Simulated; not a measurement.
# Li on Ag(111): change of the work function

How does Li on the fcc site change the work function of Ag(111) as the layer fills?

Main program and level: unnamed code; plane-wave DFT, PBE, built-in PAW.

Most raw output is cut from this account.

**1. Set-up**

The cell holds 4 atoms: 4 Ag. Cell: a = 2.892 Å, b = 2.892 Å, c = 25.084 Å, α = 90.0°, β = 90.0°, γ = 60.0°. Vacuum lies along c.

**2. The clean slab**

The bare slab comes first, as the zero from which every change is counted. The two lowest layers are held at bulk places and the upper ones relax. The dipole correction removes the false field that a one-sided slab makes across the periodic vacuum, so each face gets a flat vacuum level of its own.

The input, input.yaml:

```yaml
crystal:
  lattice:
    - [2.8920667351, 0.0, 0.0]
    - [1.4460333675, 2.504603262, 0.0]
    - [0.0, 0.0, 25.084087803]
  atoms:
    - { symbol: Ag, position: [0.0, 0.0, 0.3587931947] }
    - { symbol: Ag, position: [0.3333333333, 0.3333333333, 0.4529310649] }
    - { symbol: Ag, position: [0.6666666667, 0.6666666667, 0.5470689351] }
    - { symbol: Ag, position: [0.0, 0.0, 0.6412068053] }
kpoints:
  mp_grid: { grid: [12, 12, 1] }
hamiltonian:
  xc: pbe
scf:
  occupations: { method: fermi_dirac, width: 0.1 }
  convergence: { dr2_threshold: 1.0e-08 }
efield:
  axis: 3
  dipole_correction: true
  ramp_position: 0.97
  ramp_width: 0.06
relax:
  f_tol: 0.02
  max_steps: 60
  constraints: [{ sites: [0, 1] }]
output:
  write_potential: true
  write_density: true
  volumetric_format: npy
```

On the command line:

```console
$ dft run input.yaml --threads 4 --pin off --max-ram 16384MiB --backend cpu --events-out ev --progress --plain --runs-dir out
```

Wall time 11 s (4 threads of Arm Neoverse V1, shared host); peak memory 0.51 GiB; 43 s of CPU time.

Relaxation path:

```tsv
step	energy less that of the first step (eV)	largest force component (eV/Å)
1	0.0000	0.1394
2	-0.0033	0.0588
3	-0.0046	0.0035
```

The run keeps the 6 symmetry operations that it works with, so distortions that break them were not tested.

The atoms that moved most (Å):

```tsv
atom	dx	dy	dz	length
Ag4	0.000	0.000	0.077	0.077
Ag3	0.000	0.000	0.027	0.027
```

The relaxed structure:

```xyz
4
Lattice="2.8921 0.0000 0.0000 1.4460 2.5046 0.0000 0.0000 0.0000 25.0841" Properties=species:S:1:pos:R:3
Ag    0.0000    0.0000    9.0000
Ag    1.4460    0.8349   11.3614
Ag    2.8921    1.6697   13.7500
Ag    0.0000    0.0000   16.1612
```

This step gave:

```
energy at zero smearing   : -30361.5275 eV
work function, upper face : 4.469 eV
dipole along the normal   : -8.00e-4 e·Å
```

Running mean over 2.361 Å of the planar mean; the ramp of the sawtooth is left out. Table of electron's electrostatic potential energy less the Fermi level by z:

z (Å), electron's electrostatic potential energy less the Fermi level (eV) and a bar from the least value:
```
      3.5       4.45 ##############################
      4.0       4.45 ##############################
      4.5       4.45 ##############################
      5.0       4.44 ##############################
      5.5       4.43 ##############################
      6.0       4.38 ##############################
      6.5       4.19 #############################
      7.0       3.48 ###########################
      7.5       1.20 #####################
      8.0      -2.25 ###########
      8.5      -4.95 ###
      9.0      -5.85 #
      9.5      -6.00 
     10.0      -6.03 
     10.5      -6.04 
     11.0      -6.05 
     11.5      -6.03 
     12.0      -5.92 
     12.5      -5.85 #
     13.0      -5.89 
     13.5      -5.99 
     14.0      -5.97 
     14.5      -5.78 #
     15.0      -5.68 #
     15.5      -5.78 #
     16.0      -5.86 #
     16.5      -5.38 ##
     17.0      -3.28 ########
     17.5       0.15 ##################
     18.0       2.97 ##########################
     18.5       4.08 #############################
     19.0       4.36 ##############################
     19.5       4.44 ##############################
     20.0       4.46 ##############################
     20.5       4.47 ##############################
     21.0       4.47 ##############################
     21.5       4.47 ##############################
     22.0       4.47 ##############################
```

The relaxation took 3 steps and lowered the energy by 0.0046 eV; the largest force on the free atoms ends at 0.0035 eV/Å.

The work function of the upper face is 4.47 eV.

**3. Adsorbate added, k-mesh 4×4×1, coverage 0.111 ML**

System of this step: Li/Ag(111). The cell holds 37 atoms: 36 Ag and 1 Li. Cell: a = 8.676 Å, b = 8.676 Å, c = 27.424 Å, α = 90.0°, β = 90.0°, γ = 60.0°. Vacuum lies along c.

The clean slab as it ended is repeated in the plane and the adsorbate is set on one face; the cell's size fixes the coverage, and the k-mesh shrinks with it to keep the sampling density about even. Adsorbate and upper layers relax, since the dipole depends on the height.

The input, input.yaml:

```yaml
crystal:
  lattice:
    - [8.6762002052, 1.0e-10, 0.0]
    - [4.3381001025, 7.5138097861, 0.0]
    - [0.0, 0.0, 27.4237100291]
  atoms:
    - { symbol: Ag, position: [0.0, 0.0, 0.3281831667] }
    - { symbol: Ag, position: [0.1111111111, 0.1111111111, 0.414289773] }
    - { symbol: Ag, position: [0.2222222222, 0.2222222222, 0.5013925181] }
    - { symbol: Ag, position: [0.0, 0.0, 0.5893163704] }
    - { symbol: Ag, position: [0.0, 0.3333333333, 0.3281831667] }
    - { symbol: Ag, position: [0.1111111111, 0.4444444444, 0.414289773] }
    - { symbol: Ag, position: [0.2222222222, 0.5555555556, 0.5013925181] }
    - { symbol: Ag, position: [0.0, 0.3333333333, 0.5893163704] }
    - { symbol: Ag, position: [0.0, 0.6666666667, 0.3281831667] }
    - { symbol: Ag, position: [0.1111111111, 0.7777777778, 0.414289773] }
    - { symbol: Ag, position: [0.2222222222, 0.8888888889, 0.5013925181] }
    - { symbol: Ag, position: [0.0, 0.6666666667, 0.5893163704] }
    - { symbol: Ag, position: [0.3333333333, 0.0, 0.3281831667] }
    - { symbol: Ag, position: [0.4444444444, 0.1111111111, 0.414289773] }
    - { symbol: Ag, position: [0.5555555556, 0.2222222222, 0.5013925181] }
    - { symbol: Ag, position: [0.3333333333, 0.0, 0.5893163704] }
    - { symbol: Ag, position: [0.3333333333, 0.3333333333, 0.3281831667] }
    - { symbol: Ag, position: [0.4444444444, 0.4444444444, 0.414289773] }
    - { symbol: Ag, position: [0.5555555556, 0.5555555556, 0.5013925181] }
    - { symbol: Ag, position: [0.3333333333, 0.3333333333, 0.5893163704] }
    - { symbol: Ag, position: [0.3333333333, 0.6666666667, 0.3281831667] }
    - { symbol: Ag, position: [0.4444444444, 0.7777777778, 0.414289773] }
    - { symbol: Ag, position: [0.5555555556, 0.8888888889, 0.5013925181] }
    - { symbol: Ag, position: [0.3333333333, 0.6666666667, 0.5893163704] }
    - { symbol: Ag, position: [0.6666666667, 0.0, 0.3281831667] }
    - { symbol: Ag, position: [0.7777777778, 0.1111111111, 0.414289773] }
    - { symbol: Ag, position: [0.8888888889, 0.2222222222, 0.5013925181] }
    - { symbol: Ag, position: [0.6666666667, 0.0, 0.5893163704] }
    - { symbol: Ag, position: [0.6666666667, 0.3333333333, 0.3281831667] }
    - { symbol: Ag, position: [0.7777777778, 0.4444444444, 0.414289773] }
    - { symbol: Ag, position: [0.8888888889, 0.5555555556, 0.5013925181] }
    - { symbol: Ag, position: [0.6666666667, 0.3333333333, 0.5893163704] }
    - { symbol: Ag, position: [0.6666666667, 0.6666666667, 0.3281831667] }
    - { symbol: Ag, position: [0.7777777778, 0.7777777778, 0.414289773] }
    - { symbol: Ag, position: [0.8888888889, 0.8888888889, 0.5013925181] }
    - { symbol: Ag, position: [0.6666666667, 0.6666666667, 0.5893163704] }
    - { symbol: Li, position: [0.1111111111, 0.1111111111, 0.6718168333] }
kpoints:
  mp_grid: { grid: [4, 4, 1] }
hamiltonian:
  xc: pbe
scf:
  occupations: { method: fermi_dirac, width: 0.1 }
  convergence: { dr2_threshold: 1.0e-08 }
efield:
  axis: 3
  dipole_correction: true
  ramp_position: 0.97
  ramp_width: 0.06
relax:
  f_tol: 0.02
  max_steps: 60
  constraints:
    - { sites: [0, 1, 4, 5, 8, 9, 12, 13, 16, 17, 20, 21, 24, 25, 28, 29, 32, 33] }
output:
  write_potential: true
  write_density: true
  volumetric_format: npy
```

The job ended after 9.5 min (4 threads; peak memory 12 GiB; 29 min of CPU time).

Relaxation path:

```tsv
step	energy less that of the first step (eV)	largest force component (eV/Å)
1	0.0000	0.3812
2	-0.0395	0.0400
3	-0.0406	0.0061
```

Forces are held to the 6 operations that the run works with; a distortion that breaks them can't arise in this run.

The atoms that moved most (Å):

```tsv
atom	dx	dy	dz	length
Li37	0.000	0.000	-0.193	0.193
Ag20	-0.008	-0.005	0.029	0.030
Ag24	0.000	0.009	0.029	0.030
Ag32	0.008	-0.005	0.029	0.030
Ag16	0.007	-0.004	-0.019	0.020
Ag4	-0.007	-0.004	-0.019	0.020
Ag8	0.000	0.008	-0.019	0.020
Ag11	0.000	-0.004	-0.015	0.016
```

Final coordinates:

```cif
data_structure
_symmetry_space_group_name_H-M 'P 1'
_symmetry_Int_Tables_number 1
_cell_length_a 8.6762
_cell_length_b 8.6762
_cell_length_c 27.4237
_cell_angle_alpha 90.000
_cell_angle_beta 90.000
_cell_angle_gamma 60.000
_cell_volume 1787.79
loop_
_atom_site_label
_atom_site_type_symbol
_atom_site_fract_x
_atom_site_fract_y
_atom_site_fract_z
_atom_site_occupancy
Ag1 Ag 0.00000 0.00000 0.32818 1
Ag2 Ag 0.11111 0.11111 0.41429 1
Ag3 Ag 0.22246 0.22246 0.50083 1
Ag4 Ag 0.99949 0.99949 0.58863 1
Ag5 Ag 0.00000 0.33333 0.32818 1
Ag6 Ag 0.11111 0.44444 0.41429 1
Ag7 Ag 0.22255 0.55539 0.50194 1
Ag8 Ag 0.99949 0.33435 0.58863 1
Ag9 Ag 0.00000 0.66667 0.32818 1
Ag10 Ag 0.11111 0.77778 0.41429 1
Ag11 Ag 0.22246 0.88841 0.50083 1
Ag12 Ag 0.99987 0.66673 0.58958 1
Ag13 Ag 0.33333 0.00000 0.32818 1
Ag14 Ag 0.44444 0.11111 0.41429 1
Ag15 Ag 0.55539 0.22255 0.50194 1
Ag16 Ag 0.33435 0.99949 0.58863 1
Ag17 Ag 0.33333 0.33333 0.32818 1
Ag18 Ag 0.44444 0.44444 0.41429 1
Ag19 Ag 0.55539 0.55539 0.50194 1
Ag20 Ag 0.33271 0.33271 0.59037 1
Ag21 Ag 0.33333 0.66667 0.32818 1
Ag22 Ag 0.44444 0.77778 0.41429 1
Ag23 Ag 0.55577 0.88878 0.50123 1
Ag24 Ag 0.33271 0.66791 0.59037 1
Ag25 Ag 0.66667 0.00000 0.32818 1
Ag26 Ag 0.77778 0.11111 0.41429 1
Ag27 Ag 0.88841 0.22246 0.50083 1
Ag28 Ag 0.66673 0.99987 0.58958 1
Ag29 Ag 0.66667 0.33333 0.32818 1
Ag30 Ag 0.77778 0.44444 0.41429 1
Ag31 Ag 0.88878 0.55577 0.50123 1
Ag32 Ag 0.66791 0.33271 0.59037 1
Ag33 Ag 0.66667 0.66667 0.32818 1
Ag34 Ag 0.77778 0.77778 0.41429 1
Ag35 Ag 0.88878 0.88878 0.50123 1
Ag36 Ag 0.66673 0.66673 0.58958 1
Li37 Li 0.11111 0.11111 0.66479 1
```

Numbers from this step:

```yaml
energy_at_zero_smearing: -273458.7451 eV
work_function_upper_face: 3.079 eV
work_function_lower_face: 4.368 eV
dipole_along_the_normal: 0.4645 e·Å
step_between_the_vacuum_levels: -1.289 eV
```

Running mean over 2.361 Å of the planar mean; the ramp of the sawtooth is left out. Table of electron's electrostatic potential energy less the Fermi level by z:

```tsv
z (Å)	electron's electrostatic potential energy less the Fermi level (eV)
3.5	4.37
4.0	4.37
4.5	4.37
5.0	4.36
5.5	4.35
6.0	4.30
6.5	4.11
7.0	3.42
7.5	1.13
8.0	-2.32
8.5	-4.99
9.0	-5.90
9.5	-6.04
10.0	-6.07
10.5	-6.08
11.0	-6.09
11.5	-6.06
12.0	-5.95
12.5	-5.88
13.0	-5.92
13.5	-6.01
14.0	-5.98
14.5	-5.77
15.0	-5.67
15.5	-5.79
16.0	-5.92
16.5	-5.52
17.0	-3.70
17.5	-0.621
18.0	1.92
18.5	2.75
19.0	2.87
19.5	2.96
20.0	3.04
20.5	3.06
21.0	3.07
21.5	3.08
22.0	3.08
22.5	3.08
23.0	3.08
23.5	3.08
24.0	3.08
```

The relaxation took 3 steps and lowered the energy by 0.041 eV; the largest force on the free atoms ends at 0.0061 eV/Å.

The covered face has 3.08 eV, -1.39 eV against the clean one; the bare back face has moved by -0.08 eV, a measure of how thin the slab is.

**4. Adsorbate added, k-mesh 6×6×1, coverage 0.25 ML**

System of this step: Li/Ag(111). The cell holds 17 atoms: 16 Ag and 1 Li. Its edges and angles: a = 5.784 Å, b = 5.784 Å, c = 27.424 Å, α = 90.0°, β = 90.0°, γ = 60.0°. Vacuum lies along c.

Another coverage, to see how the dipoles act on each other as their distance changes.

The input, input.yaml:

```yaml
crystal:
  lattice:
    - [5.7841334702, 1.0e-10, 0.0]
    - [2.892066735, 5.0092065241, 0.0]
    - [0.0, 0.0, 27.4237100291]
  atoms:
    - { symbol: Ag, position: [0.0, 0.0, 0.3281831667] }
    - { symbol: Ag, position: [0.1666666667, 0.1666666667, 0.414289773] }
    - { symbol: Ag, position: [0.3333333333, 0.3333333333, 0.5013925181] }
    - { symbol: Ag, position: [0.0, 0.0, 0.5893163704] }
    - { symbol: Ag, position: [0.0, 0.5, 0.3281831667] }
    - { symbol: Ag, position: [0.1666666667, 0.6666666667, 0.414289773] }
    - { symbol: Ag, position: [0.3333333333, 0.8333333333, 0.5013925181] }
    - { symbol: Ag, position: [0.0, 0.5, 0.5893163704] }
    - { symbol: Ag, position: [0.5, 0.0, 0.3281831667] }
    - { symbol: Ag, position: [0.6666666667, 0.1666666667, 0.414289773] }
    - { symbol: Ag, position: [0.8333333333, 0.3333333333, 0.5013925181] }
    - { symbol: Ag, position: [0.5, 0.0, 0.5893163704] }
    - { symbol: Ag, position: [0.5, 0.5, 0.3281831667] }
    - { symbol: Ag, position: [0.6666666667, 0.6666666667, 0.414289773] }
    - { symbol: Ag, position: [0.8333333333, 0.8333333333, 0.5013925181] }
    - { symbol: Ag, position: [0.5, 0.5, 0.5893163704] }
    - { symbol: Li, position: [0.1666666667, 0.1666666667, 0.6718168333] }
kpoints:
  mp_grid: { grid: [6, 6, 1] }
hamiltonian:
  xc: pbe
scf:
  occupations: { method: fermi_dirac, width: 0.1 }
  convergence: { dr2_threshold: 1.0e-08 }
efield:
  axis: 3
  dipole_correction: true
  ramp_position: 0.97
  ramp_width: 0.06
relax:
  f_tol: 0.02
  max_steps: 60
  constraints: [{ sites: [0, 1, 4, 5, 8, 9, 12, 13] }]
output:
  dos: { projected: true, e_range: [-8, 4] }
  write_potential: true
  write_density: true
  volumetric_format: npy
  elf: true
```

It took 2.4 min on 4 threads; peak memory 3.4 GiB.

Relaxation path:

```tsv
step	energy less that of the first step (eV)	largest force component (eV/Å)
1	0.0000	0.4586
2	-0.0651	0.0622
3	-0.0682	0.0268
4	-0.0687	0.0034
```

Forces are held to the 6 operations that the run works with; a distortion that breaks them can't arise in this run.

The atoms that moved most (Å):

```tsv
atom	dx	dy	dz	length
Li17	0.000	0.000	-0.223	0.223
Ag16	0.000	0.000	0.146	0.146
Ag15	0.000	0.000	-0.015	0.015
Ag4	-0.011	-0.006	-0.004	0.013
Ag12	0.011	-0.006	-0.004	0.013
Ag8	0.000	0.013	-0.004	0.013
Ag11	-0.007	0.004	0.009	0.013
Ag7	0.000	-0.008	0.009	0.013
```

Final coordinates:

```xyz
17
Lattice="5.7841 0.0000 0.0000 2.8921 5.0092 0.0000 0.0000 0.0000 27.4237" Properties=species:S:1:pos:R:3
Ag    0.0000    0.0000    9.0000
Ag    1.4460    0.8349   11.3614
Ag    2.8994    1.6739   13.7595
Ag   -0.0112   -0.0064   16.1575
Ag    1.4460    2.5046    9.0000
Ag    2.8921    3.3395   11.3614
Ag    4.3381    4.1659   13.7595
Ag    1.4460    2.5175   16.1575
Ag    2.8921    0.0000    9.0000
Ag    4.3381    0.8349   11.3614
Ag    5.7768    1.6739   13.7595
Ag    2.9032   -0.0064   16.1575
Ag    4.3381    2.5046    9.0000
Ag    5.7841    3.3395   11.3614
Ag    7.2302    4.1743   13.7346
Ag    4.3381    2.5046   16.3075
Li    1.4460    0.8349   18.2011
```

Numbers from this step:

| Item | Value |
| --- | --- |
| energy at zero smearing | -121651.0048 eV |
| work function, upper face | 2.215 eV |
| work function, lower face | 4.394 eV |
| dipole along the normal | 0.3488 e·Å |
| step between the vacuum levels | -2.178 eV |

The density of states has structure finer than the step of the table below, so its rows give means over 0.5 eV, whole bins alone (the curve runs from -8 to 1.98 eV). Peaks (eV: height): -5.08: 77.1, -4.63: 100, -4.57: 90.9, -4.42: 73.1, -3.88: 87.4, -3.10: 85.9, -2.98: 85.5.

The density of states by energy, zero at the Fermi level; means over each step:

energy (eV), density of states (states/eV a cell) and a bar:
```
     -7.5          0 
     -7.0          1 #
     -6.5          2 #
     -6.0         31 ###############
     -5.5         47 #######################
     -5.0         38 ##################
     -4.5         62 ##############################
     -4.0         53 ##########################
     -3.5         53 ##########################
     -3.0         45 ######################
     -2.5          3 ##
     -2.0          5 ##
     -1.5          3 ##
     -1.0          5 ##
     -0.5          4 ##
      0.0          7 ###
      0.5          5 ###
      1.0          4 ##
      1.5          8 ####
```

Projected DOS per atom over height of the atomic layer and energy from the Fermi level. Layers: Ag4 Ag4 Ag4 Ag4 Li from below.

Values in states/eV, 22 rows by 5 columns, each cell a mean:
```
0.19 0.16 0.17 0.19 0.89
0.13 0.18 0.19 0.13 0.46
0.16 0.18 0.15 0.12 0.42
0.27 0.19 0.18 0.28 0.25
0.27 0.25 0.26 0.22 0.34
0.17 0.21 0.21 0.16 0.19
0.32 0.21 0.22 0.31 0.22
0.22 0.19 0.18 0.22 0.19
0.25 0.27 0.31 0.25 0.11
0.17 0.14 0.14 0.19 0.05
1.18 1.39 1.41 0.79 0.08
3.60 3.62 3.54 2.98 0.05
4.00 2.60 3.13 4.01 0.05
3.78 2.27 2.55 4.03 0.07
3.74 3.92 3.61 3.92 0.04
2.12 2.20 2.45 2.58 0.02
2.74 3.01 2.91 3.01 0.02
1.41 3.26 2.72 1.35 0.02
0.12 0.31 0.25 0.14 0.01
0.04 0.13 0.11 0.03 0.00
0.02 0.05 0.05 0.01 0.00
0.00 0.00 0.00 0.00 0.00
```
Columns: height of the atomic layer (Å) from 9 to 18.2 (not evenly spaced); rows upwards: energy from the Fermi level (eV) from -7.96 to 1.95.

Valence density in the ca plane at fractional y = 0.167, with atoms of Ag and Li within 0.2 Å of it. It is the smooth field of the valence electrons, not physical close to the nuclei.

Values in e/Å³, 8 rows by 16 columns, each cell a mean:
```
 1  0  0  0  1  0  1  1  0  0  0  0  0  0  0  0
 0  1  3  0  0  0  0  0  0  0  0  0  0  0  0  0
 0  3 13  1  0  0  0  0  0  0  0  0  0  0  0  0
 0  1  3  0  0  0  0  0  0  0  0  0  0  0  0  0
 1  0  0  0  1  0  1  1  0  0  0  0  0  0  0  0
 0  1  3  0  0  0  0  0  0  0  0  0  0  0  0  0
 0  3 13  1  0  0  0  0  1  3  0  0  0  0  0  0
 0  1  4  0  0  0  0  0  0  0  0  0  0  0  0  0
```
Columns run along c (16.0 Å, from fractional 0.34 to 0.92 of the cell), rows up along a (5.8 Å). Atoms in or near the plane, at fractional coordinates: Ag at (0.41, 0.17), Ag at (0.41, 0.67), Li at (0.66, 0.17).

Electrostatic potential energy in the ca plane at fractional y = 0.167, with atoms of Ag and Li within 0.2 Å of it. With pseudopotentials it is smooth inside the atoms' cores, unlike the true potential.

Ten even steps from '0' (-27 eV) to '9' (7 eV), each cell a mean:
```
46899888998644689754589999999999999999999999
46899888998644689754589999999999999999999999
68987435899766899876789999999999999999999999
89973000489988999998999999999999999999999999
99961000279999999999999999999999999999999999
99972000389999999999999999999999999999999999
78985213689878899987899999999999999999999999
57898767898755789865689999999999999999999999
46899889998634688753589999999999999999999999
57898767898755789865689988899999999999999999
88985212689878899988898755788999999999999999
99971000389999999999998510478999999999999999
99961000279999999999998400378999999999999999
89973000489988999998998632588999999999999999
68987435899867899876789877889999999999999999
```
Columns run along c (16.0 Å, from fractional 0.34 to 0.92 of the cell; values clipped at the 3rd and 97th percentile), rows up along a (5.8 Å). Atoms in or near the plane, at fractional coordinates: Ag at (0.41, 0.17), Ag at (0.41, 0.67), Li at (0.66, 0.17).

ELF in the ca plane at fractional y = 0.167, with atoms of Ag and Li within 0.2 Å of it. It is the smooth field of the valence electrons, not physical close to the nuclei.

Values, 8 rows by 16 columns, each cell a mean:
```
0.26 0.16 0.17 0.17 0.32 0.20 0.25 0.29 0.28 0.22 0.13 0.03 0.01 0.00 0.00 0.00
0.19 0.25 0.40 0.18 0.21 0.17 0.19 0.21 0.21 0.20 0.09 0.02 0.00 0.00 0.00 0.00
0.19 0.39 0.69 0.24 0.18 0.16 0.17 0.19 0.18 0.12 0.05 0.01 0.00 0.00 0.00 0.00
0.19 0.26 0.42 0.19 0.20 0.17 0.18 0.21 0.21 0.19 0.08 0.02 0.00 0.00 0.00 0.00
0.26 0.16 0.17 0.17 0.32 0.20 0.25 0.29 0.28 0.24 0.13 0.03 0.01 0.00 0.00 0.00
0.19 0.25 0.40 0.18 0.21 0.17 0.18 0.23 0.18 0.14 0.04 0.03 0.01 0.00 0.00 0.00
0.19 0.39 0.69 0.24 0.18 0.16 0.17 0.26 0.37 0.71 0.02 0.03 0.01 0.00 0.00 0.00
0.19 0.26 0.43 0.19 0.20 0.17 0.18 0.23 0.19 0.17 0.04 0.03 0.01 0.00 0.00 0.00
```
Columns run along c (16.0 Å, from fractional 0.34 to 0.92 of the cell), rows up along a (5.8 Å). Atoms in or near the plane, at fractional coordinates: Ag at (0.41, 0.17), Ag at (0.41, 0.67), Li at (0.66, 0.17).

The relaxation took 4 steps and lowered the energy by 0.069 eV; the largest force on the free atoms ends at 0.0034 eV/Å.

By hand: a sheet of dipoles makes a step −p/(ε₀A) in the electron's potential. With e/ε₀ = 180.95 V·Å, p = 0.3488 e·Å and A = 28.97 Å², that is −180.95 × (0.3488) / 28.97 = -2.178 eV, and the two vacuum levels of the run differ by -2.178 eV.

The covered face has 2.22 eV, -2.25 eV against the clean one; the bare back face has moved by -0.06 eV, a measure of how thin the slab is.

(Part 1 of 2 ends here.)

[Logs are printed without paths, hosts, clocks, repeated set-up lines and the standing remarks that a program may print on its own settings, such as how far it seeks lower states.]

[Hosts, paths, dates, database ids (printed as entryN), source tags and the programs' standing remarks are cut or masked in the printed files.]

[Maps of the electrostatic potential energy from the program leave out the sawtooth potential of an applied field or a dipole correction, so their vacuum need not be flat; planar profiles and work functions include it.]

[The density of states shown here was stored with 400 of the rows of the run's finer table, so its peaks can read low, often by over a quarter, or be missed, and its means over a window can be off by a tenth or more.]
